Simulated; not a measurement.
# HfC/BP/TaC: conductance against the thickness of the layer, part 5 of 6

Aim: the conductance of HfC/BP/TaC junctions as the barrier thickens. The lower electrode is HfC rock salt(111), the upper one TaC rock salt(111); the barrier is BP zinc blende(111) (whole bilayers). In the first transport cell, after relaxation, the nearest pair of electrode and barrier is C–P at 2.42 Å, at a slant, at the lower face and C–B at 2.90 Å, at a slant, too long for a bond, at the upper one. A gap without bonds adds to the barrier. All share a net of side 3.217 Å, which strains the lower electrode by -2.2 %, the upper one by +1.6 % and the barrier by +0.0 %, against typed lattice constants near PBE's. The first steps treat the bulk electrodes alone.

PBE DFT, plane waves, PAW files (the session's first sound run).

So far, transmission at the Fermi level (a spin, zone mean): step 5 (T(E) of the junction) 0.0307; step 6 (conductance on a fine mesh, atomic planes in the barrier 4, gap between the …) 0.0343; step 7 (conductance, 36 atoms) 0.0277. Also channels of the lower lead: step 5 0.312; step 7 0.303.

The structure was built from a prototype and need not be the compound's stable phase.

### Step 8. Conductance on a fine mesh, atomic planes in the barrier 8, gap between the electrodes 12.31 Å

Level of this step: PBE DFT, plane waves, PAW files; ballistic transmission by layer matching between semi-infinite leads.

System of this step: HfC/BP/TaC. The cell holds 38 atoms: 16 C, 7 Hf, 4 P, 4 B and 7 Ta. Its edges and angles: a = 3.217 Å, b = 3.217 Å, c = 62.673 Å, α = 90.0°, β = 90.0°, γ = 120.0°. Regions: left electrode, 15 atoms (8 C and 7 Hf); barrier, 8 atoms (4 P and 4 B); right electrode, 15 atoms (8 C and 7 Ta). Vacuum lies along c.

Barrier layers are added or taken out in the middle, and the relaxed faces stay.

The input, input.yaml:

```yaml
crystal:
  lattice:
    - [3.217, 0.0, 0.0]
    - [-1.6085, 2.786003724, 0.0]
    - [0.0, 0.0, 62.6734248592]
  atoms:
    - { symbol: C, position: [0.66666667, 0.33333333, 0.1116900826] }
    - { symbol: Hf, position: [0.0, 0.0, 0.133360271] }
    - { symbol: C, position: [0.33333333, 0.66666667, 0.1550304595] }
    - { symbol: Hf, position: [0.66666667, 0.33333333, 0.1767006479] }
    - { symbol: C, position: [0.0, 0.0, 0.1983708364] }
    - { symbol: Hf, position: [0.33333333, 0.66666667, 0.2200410248] }
    - { symbol: C, position: [0.66666667, 0.33333333, 0.2417112132] }
    - { symbol: Hf, position: [0.0, 0.0, 0.2633814017] }
    - { symbol: C, position: [0.33333333, 0.66666667, 0.2850515901] }
    - { symbol: Hf, position: [0.66666667, 0.33333333, 0.3067217785] }
    - { symbol: C, position: [0.0, 0.0, 0.328391967] }
    - { symbol: Hf, position: [0.33333333, 0.66666667, 0.3500621554] }
    - { symbol: C, position: [0.66666667, 0.33333333, 0.3717323438] }
    - { symbol: Hf, position: [0.0, 0.0, 0.3934025323] }
    - { symbol: C, position: [0.33333333, 0.66666667, 0.4114463378] }
    - { symbol: P, position: [0.66666667, 0.33333333, 0.4360758089] }
    - { symbol: B, position: [0.0, 0.0, 0.4480071575] }
    - { symbol: P, position: [0.0, 0.0, 0.4795075365] }
    - { symbol: B, position: [0.33333333, 0.66666667, 0.4898983031] }
    - { symbol: P, position: [0.33333333, 0.66666667, 0.5221250269] }
    - { symbol: B, position: [0.66666667, 0.33333333, 0.5325157936] }
    - { symbol: P, position: [0.66666667, 0.33333333, 0.5647425173] }
    - { symbol: B, position: [0.0, 0.0, 0.5722587217] }
    - { symbol: C, position: [0.33333333, 0.66666667, 0.6078181042] }
    - { symbol: Ta, position: [0.66666667, 0.33333333, 0.6233870737] }
    - { symbol: C, position: [0.0, 0.0, 0.643765754] }
    - { symbol: Ta, position: [0.33333333, 0.66666667, 0.6641444343] }
    - { symbol: C, position: [0.66666667, 0.33333333, 0.6845231146] }
    - { symbol: Ta, position: [0.0, 0.0, 0.7049017948] }
    - { symbol: C, position: [0.33333333, 0.66666667, 0.7252804751] }
    - { symbol: Ta, position: [0.66666667, 0.33333333, 0.7456591554] }
    - { symbol: C, position: [0.0, 0.0, 0.7660378357] }
    - { symbol: Ta, position: [0.33333333, 0.66666667, 0.786416516] }
    - { symbol: C, position: [0.66666667, 0.33333333, 0.8067951963] }
    - { symbol: Ta, position: [0.0, 0.0, 0.8271738765] }
    - { symbol: C, position: [0.33333333, 0.66666667, 0.8475525568] }
    - { symbol: Ta, position: [0.66666667, 0.33333333, 0.8679312371] }
    - { symbol: C, position: [0.0, 0.0, 0.8883099174] }
kpoints:
  mp_grid: { grid: [12, 12, 1] }
scf:
  occupations: { method: fermi_dirac, width: 0.1 }
  max_iter: 150
hamiltonian:
  xc: pbe
output:
  transmission:
    kmesh: [30, 30]
    e_range: [-0.26, 0.27]
    de: 0.0375
    leads: [[6, 8], [30, 32]]
```

Launch:

```
$ dft run input.yaml --threads 4 --pin off --max-ram 10240MiB --backend cpu --events-out ev --progress --plain --runs-dir out
```

Numbers of over 12 decimals in the logs are rounded to 6 here.

Output:

```text
[...]
Crystal: 38 atoms, lattice volume = 561.715 Å³
Basis set: ecut = 420 eV, 11177 PW (Γ)
Bands: 223, of which v1, the nominal top of the filled ones, is band 185 counted from 1 (184 counted from 0)
Symmetry: 6 space group operations
[...]
k-points: 19 of 144 (time reversal used)
[...]
channels       : 3.033333e-1 a spin
[...]
slowest decay  : 0.0468 /Å at (0.3000, 0.0667)
[...]
filled         : 12.3 meV under the level at which it is neutral
    channels       : 1.313333e0 a spin
[...]
slowest decay  : 0.2372 /Å at (0.3333, 0.3333)
  junction   : crystal 0 to crystal 1, 16.36 to 46.84 Å
    transmission   : 7.586727e-3 a spin
[...]
resistance     : 1.4468e-1 Ω µm² beyond half of each lead's own
[key lines of the parts left out:]
SCF converged after 12 iterations
Free energy (F): -187245.168765 eV
Fermi energy:    12.050615 eV
```

Run time: 1.8 min. Hardware: 4 threads of Intel Xeon 6975P-C (Granite Rapids), shared host; peak memory 3.7 GiB.

G = 6.8e12 S/m² (1/G = 0.147 Ω µm²), 0.27 times the step before of this kind. The largest error estimate is 79 %, from the leads' potential steps. In the worse lead the potential repeats within 87 meV, which the program flags as too much for a lead, so G carries that doubt.

### Step 9. Conductance, atomic planes in the barrier 10, gap between the electrodes 14.98 Å

System of this step: HfC/BP/TaC. The cell holds 40 atoms: 16 C, 7 Hf, 5 P, 5 B and 7 Ta. Its edges and angles: a = 3.217 Å, b = 3.217 Å, c = 65.344 Å, α = 90.0°, β = 90.0°, γ = 120.0°. Regions: left electrode, 15 atoms (8 C and 7 Hf); barrier, 10 atoms (5 P and 5 B); right electrode, 15 atoms (8 C and 7 Ta). Vacuum lies along c.

Barrier layers are added or taken out in the middle, and the relaxed faces stay.

The input, input.yaml:

```yaml
crystal:
  lattice:
    - [3.217, 0.0, 0.0]
    - [-1.6085, 2.786003724, 0.0]
    - [0.0, 0.0, 65.3444089428]
  atoms:
    - { symbol: C, position: [0.66666667, 0.33333333, 0.1071246969] }
    - { symbol: Hf, position: [0.0, 0.0, 0.1279091059] }
    - { symbol: C, position: [0.33333333, 0.66666667, 0.148693515] }
    - { symbol: Hf, position: [0.66666667, 0.33333333, 0.1694779241] }
    - { symbol: C, position: [0.0, 0.0, 0.1902623332] }
    - { symbol: Hf, position: [0.33333333, 0.66666667, 0.2110467423] }
    - { symbol: C, position: [0.66666667, 0.33333333, 0.2318311514] }
    - { symbol: Hf, position: [0.0, 0.0, 0.2526155604] }
    - { symbol: C, position: [0.33333333, 0.66666667, 0.2733999695] }
    - { symbol: Hf, position: [0.66666667, 0.33333333, 0.2941843786] }
    - { symbol: C, position: [0.0, 0.0, 0.3149687877] }
    - { symbol: Hf, position: [0.33333333, 0.66666667, 0.3357531968] }
    - { symbol: C, position: [0.66666667, 0.33333333, 0.3565376058] }
    - { symbol: Hf, position: [0.0, 0.0, 0.3773220149] }
    - { symbol: C, position: [0.33333333, 0.66666667, 0.3946282713] }
    - { symbol: P, position: [0.66666667, 0.33333333, 0.4182510008] }
    - { symbol: B, position: [0.0, 0.0, 0.4296946499] }
    - { symbol: P, position: [0.0, 0.0, 0.4599074357] }
    - { symbol: B, position: [0.33333333, 0.66666667, 0.4698734748] }
    - { symbol: P, position: [0.33333333, 0.66666667, 0.5007829158] }
    - { symbol: B, position: [0.66666667, 0.33333333, 0.5107489549] }
    - { symbol: P, position: [0.66666667, 0.33333333, 0.5416583958] }
    - { symbol: B, position: [0.0, 0.0, 0.5516244349] }
    - { symbol: P, position: [0.0, 0.0, 0.5825338759] }
    - { symbol: B, position: [0.33333333, 0.66666667, 0.5897428518] }
    - { symbol: C, position: [0.66666667, 0.33333333, 0.6238487275] }
    - { symbol: Ta, position: [0.0, 0.0, 0.6387813079] }
    - { symbol: C, position: [0.33333333, 0.66666667, 0.6583269998] }
    - { symbol: Ta, position: [0.66666667, 0.33333333, 0.6778726917] }
    - { symbol: C, position: [0.0, 0.0, 0.6974183837] }
    - { symbol: Ta, position: [0.33333333, 0.66666667, 0.7169640756] }
    - { symbol: C, position: [0.66666667, 0.33333333, 0.7365097676] }
    - { symbol: Ta, position: [0.0, 0.0, 0.7560554595] }
    - { symbol: C, position: [0.33333333, 0.66666667, 0.7756011515] }
    - { symbol: Ta, position: [0.66666667, 0.33333333, 0.7951468434] }
    - { symbol: C, position: [0.0, 0.0, 0.8146925354] }
    - { symbol: Ta, position: [0.33333333, 0.66666667, 0.8342382273] }
    - { symbol: C, position: [0.66666667, 0.33333333, 0.8537839192] }
    - { symbol: Ta, position: [0.0, 0.0, 0.8733296112] }
    - { symbol: C, position: [0.33333333, 0.66666667, 0.8928753031] }
kpoints:
  mp_grid: { grid: [12, 12, 1] }
scf:
  occupations: { method: fermi_dirac, width: 0.1 }
  max_iter: 150
hamiltonian:
  xc: pbe
output:
  transmission:
    kmesh: [30, 30]
    e_range: [-0.26, 0.27]
    de: 0.0375
    leads: [[6, 8], [32, 34]]
```

Output:

```text
[...]
Crystal: 40 atoms, lattice volume = 585.654 Å³
Basis set: ecut = 420 eV, 11643 PW (Γ)
Bands: 229, of which v1, the nominal top of the filled ones, is band 189 counted from 1 (188 counted from 0)
Symmetry: 6 space group operations
[...]
k-points: 19 of 144 (time reversal used)
[...]
channels       : 3.033333e-1 a spin
[...]
slowest decay  : 0.0469 /Å at (0.3000, 0.0667)
[...]
filled         : 12.4 meV under the level at which it is neutral
    channels       : 1.313333e0 a spin
[...]
slowest decay  : 0.2373 /Å at (0.3333, 0.3333)
  junction   : crystal 0 to crystal 1, 16.66 to 49.51 Å
    transmission   : 3.702574e-3 a spin
[...]
resistance     : 3.0851e-1 Ω µm² beyond half of each lead's own
[key lines of the parts left out:]
SCF converged after 12 iterations
Free energy (F): -188157.596739 eV
Fermi energy:    11.933051 eV
```

It took 2.1 min on 4 threads; peak memory 3.9 GiB; 7.6 min of CPU time.

One spin. Transmission, zone mean against energy, zero at the Fermi level:

```
energy (eV)  transmission, zone mean
     -0.260                  0.00259
     -0.223                  0.00262
     -0.185                  0.00237
     -0.147                  0.00278
     -0.110                  0.00304
     -0.072                  0.00354
     -0.035                  0.00342
      0.003                  0.00370
      0.040                  0.00389
      0.077                  0.00454
      0.115                  0.00530
      0.152                  0.00648
      0.190                  0.00584
      0.228                  0.00562
      0.265                  0.00554
```

G = 3.2e12 S/m² (1/G = 0.311 Ω µm²), 0.47 times the step before of this kind. The largest error estimate is 62 %, from the leads' potential steps. In the worse lead the potential repeats within 87 meV, which the program flags as too much for a lead, so G carries that doubt.

### Step 10. Conductance on a fine mesh, atomic planes in the barrier 12, gap between the electrodes 17.65 Å

System of this step: HfC/BP/TaC. The cell holds 42 atoms: 16 C, 7 Hf, 6 P, 6 B and 7 Ta. Its edges and angles: a = 3.217 Å, b = 3.217 Å, c = 68.015 Å, α = 90.0°, β = 90.0°, γ = 120.0°. Regions: left electrode, 15 atoms (8 C and 7 Hf); barrier, 12 atoms (6 P and 6 B); right electrode, 15 atoms (8 C and 7 Ta). Vacuum lies along c.

Barrier layers are added or taken out in the middle, and the relaxed faces stay.

The input, input.yaml:

```yaml
crystal:
  lattice:
    - [3.217, 0.0, 0.0]
    - [-1.6085, 2.786003724, 0.0]
    - [0.0, 0.0, 68.0153930263]
  atoms:
    - { symbol: C, position: [0.66666667, 0.33333333, 0.1029178792] }
    - { symbol: Hf, position: [0.0, 0.0, 0.1228860785] }
    - { symbol: C, position: [0.33333333, 0.66666667, 0.1428542778] }
    - { symbol: Hf, position: [0.66666667, 0.33333333, 0.1628224772] }
    - { symbol: C, position: [0.0, 0.0, 0.1827906765] }
    - { symbol: Hf, position: [0.33333333, 0.66666667, 0.2027588759] }
    - { symbol: C, position: [0.66666667, 0.33333333, 0.2227270752] }
    - { symbol: Hf, position: [0.0, 0.0, 0.2426952746] }
    - { symbol: C, position: [0.33333333, 0.66666667, 0.2626634739] }
    - { symbol: Hf, position: [0.66666667, 0.33333333, 0.2826316733] }
    - { symbol: C, position: [0.0, 0.0, 0.3025998726] }
    - { symbol: Hf, position: [0.33333333, 0.66666667, 0.322568072] }
    - { symbol: C, position: [0.66666667, 0.33333333, 0.3425362713] }
    - { symbol: Hf, position: [0.0, 0.0, 0.3625044707] }
    - { symbol: C, position: [0.33333333, 0.66666667, 0.3791311053] }
    - { symbol: P, position: [0.66666667, 0.33333333, 0.4018261635] }
    - { symbol: B, position: [0.0, 0.0, 0.4128204172] }
    - { symbol: P, position: [0.0, 0.0, 0.4418467382] }
    - { symbol: B, position: [0.33333333, 0.66666667, 0.4514214081] }
    - { symbol: P, position: [0.33333333, 0.66666667, 0.4811170264] }
    - { symbol: B, position: [0.66666667, 0.33333333, 0.4906916962] }
    - { symbol: P, position: [0.66666667, 0.33333333, 0.5203873145] }
    - { symbol: B, position: [0.0, 0.0, 0.5299619844] }
    - { symbol: P, position: [0.0, 0.0, 0.5596576027] }
    - { symbol: B, position: [0.33333333, 0.66666667, 0.5692322725] }
    - { symbol: P, position: [0.33333333, 0.66666667, 0.5989278909] }
    - { symbol: B, position: [0.66666667, 0.33333333, 0.6058537682] }
    - { symbol: C, position: [0.0, 0.0, 0.6386202963] }
    - { symbol: Ta, position: [0.33333333, 0.66666667, 0.65296647] }
    - { symbol: C, position: [0.66666667, 0.33333333, 0.671744597] }
    - { symbol: Ta, position: [0.0, 0.0, 0.690522724] }
    - { symbol: C, position: [0.33333333, 0.66666667, 0.709300851] }
    - { symbol: Ta, position: [0.66666667, 0.33333333, 0.7280789779] }
    - { symbol: C, position: [0.0, 0.0, 0.7468571049] }
    - { symbol: Ta, position: [0.33333333, 0.66666667, 0.7656352319] }
    - { symbol: C, position: [0.66666667, 0.33333333, 0.7844133589] }
    - { symbol: Ta, position: [0.0, 0.0, 0.8031914859] }
    - { symbol: C, position: [0.33333333, 0.66666667, 0.8219696129] }
    - { symbol: Ta, position: [0.66666667, 0.33333333, 0.8407477399] }
    - { symbol: C, position: [0.0, 0.0, 0.8595258669] }
    - { symbol: Ta, position: [0.33333333, 0.66666667, 0.8783039939] }
    - { symbol: C, position: [0.66666667, 0.33333333, 0.8970821208] }
kpoints:
  mp_grid: { grid: [12, 12, 1] }
scf:
  occupations: { method: fermi_dirac, width: 0.1 }
  max_iter: 150
hamiltonian:
  xc: pbe
output:
  transmission:
    kmesh: [30, 30]
    e_range: [-0.26, 0.27]
    de: 0.0375
    leads: [[6, 8], [34, 36]]
```

Output:

```text
[...]
Crystal: 42 atoms, lattice volume = 609.593 Å³
Basis set: ecut = 420 eV, 12107 PW (Γ)
Bands: 235, of which v1, the nominal top of the filled ones, is band 193 counted from 1 (192 counted from 0)
Symmetry: 6 space group operations
[...]
k-points: 19 of 144 (time reversal used)
[...]
channels       : 3.033333e-1 a spin
[...]
slowest decay  : 0.0462 /Å at (0.3000, 0.0667)
[...]
filled         : 12.5 meV under the level at which it is neutral
    channels       : 1.313333e0 a spin
[...]
slowest decay  : 0.2373 /Å at (0.3333, 0.3333)
  junction   : crystal 0 to crystal 1, 16.36 to 52.18 Å
    transmission   : 2.167713e-3 a spin
[...]
resistance     : 5.2235e-1 Ω µm² beyond half of each lead's own
[key lines of the parts left out:]
SCF converged after 13 iterations
Free energy (F): -189070.027686 eV
Fermi energy:    11.826321 eV
```

Wall time 2.1 min (4 threads); peak memory 4.1 GiB; 7.8 min of CPU time.

G = 1.9e12 S/m² (1/G = 0.525 Ω µm²), 0.59 times the step before of this kind. The largest error estimate is 56 %, from the leads' potential steps. In the worse lead the potential repeats within 87 meV, which the program flags as too much for a lead, so G carries that doubt.

### Step 11. Comparing the runs

Times are for 4 threads of Intel Xeon 6975P-C (Granite Rapids), shared host. The series side by side:

```
no.  gap between the electrodes (Å)  junction conductance (S/m²)  resistance-area product beyond the leads (Ω um²)     time  memory (GiB)
  1                            6.97                      3.04e13                                           0.03048     93 s           3.3
  2                            9.64                      2.49e13                                           0.03775  1.9 min           3.5
  3                           12.31                      6.80e12                                            0.1447  1.8 min           3.7
  4                           14.98                      3.22e12                                            0.3085  2.1 min           3.9
  5                           17.65                      1.91e12                                            0.5223  2.1 min           4.1
```

The runs together. The transmission, zone mean by energy, zero at the Fermi level:

```
energy (eV)    6.97    9.64    12.31    14.98    17.65
     -0.260  0.0369  0.0122  0.00538  0.00259  0.00185
     -0.223  0.0280  0.0122  0.00456  0.00262  0.00191
     -0.185  0.0171  0.0122  0.00346  0.00237  0.00160
     -0.147  0.0231  0.0310  0.00546  0.00278  0.00204
     -0.110  0.0243  0.0246  0.00916  0.00304  0.00237
     -0.072  0.0273  0.0237  0.00931  0.00354  0.00212
     -0.035  0.0309  0.0252  0.00711  0.00342  0.00206
      0.003  0.0343  0.0277  0.00759  0.00370  0.00217
      0.040  0.0376  0.0301  0.00798  0.00389  0.00224
      0.077  0.0503  0.0414  0.00964  0.00454  0.00262
      0.115  0.0620  0.0504   0.0110  0.00530  0.00295
      0.152  0.0883  0.0590   0.0115  0.00648  0.00303
      0.190  0.0896  0.0561   0.0111  0.00584  0.00288
      0.228  0.0930  0.0559   0.0116  0.00562  0.00280
      0.265  0.0969  0.0568   0.0123  0.00554  0.00284
```

### Step 12. Decay with thickness

This step: Fit of the logarithm of the conductance against the barrier's thickness, from PBE DFT, plane waves, PAW files.

No new run: the logarithm is fitted against the thickness.

Numbers from this step:

```
decay constant of the conductance : 0.28 Å⁻¹
r.m.s. misfit of ln G             : 0.22
```

From the end points alone, β = ln(3.04e+13 / 1.91e+12) / 10.68 Å = 2.77 / 10.68 Å = 0.26 Å⁻¹. One end point carries an error estimate of 56 %; a factor of 1.6 on it would move β by 0.04 Å⁻¹.

[end of part 5 of 6]

[Logs are printed without paths, hosts, clocks, repeated set-up lines and the standing remarks that a program may print on its own settings, such as how far it seeks lower states.]

[Hosts, paths, dates, database ids (printed as entryN), source tags and the programs' standing remarks are cut or masked in the printed files.]
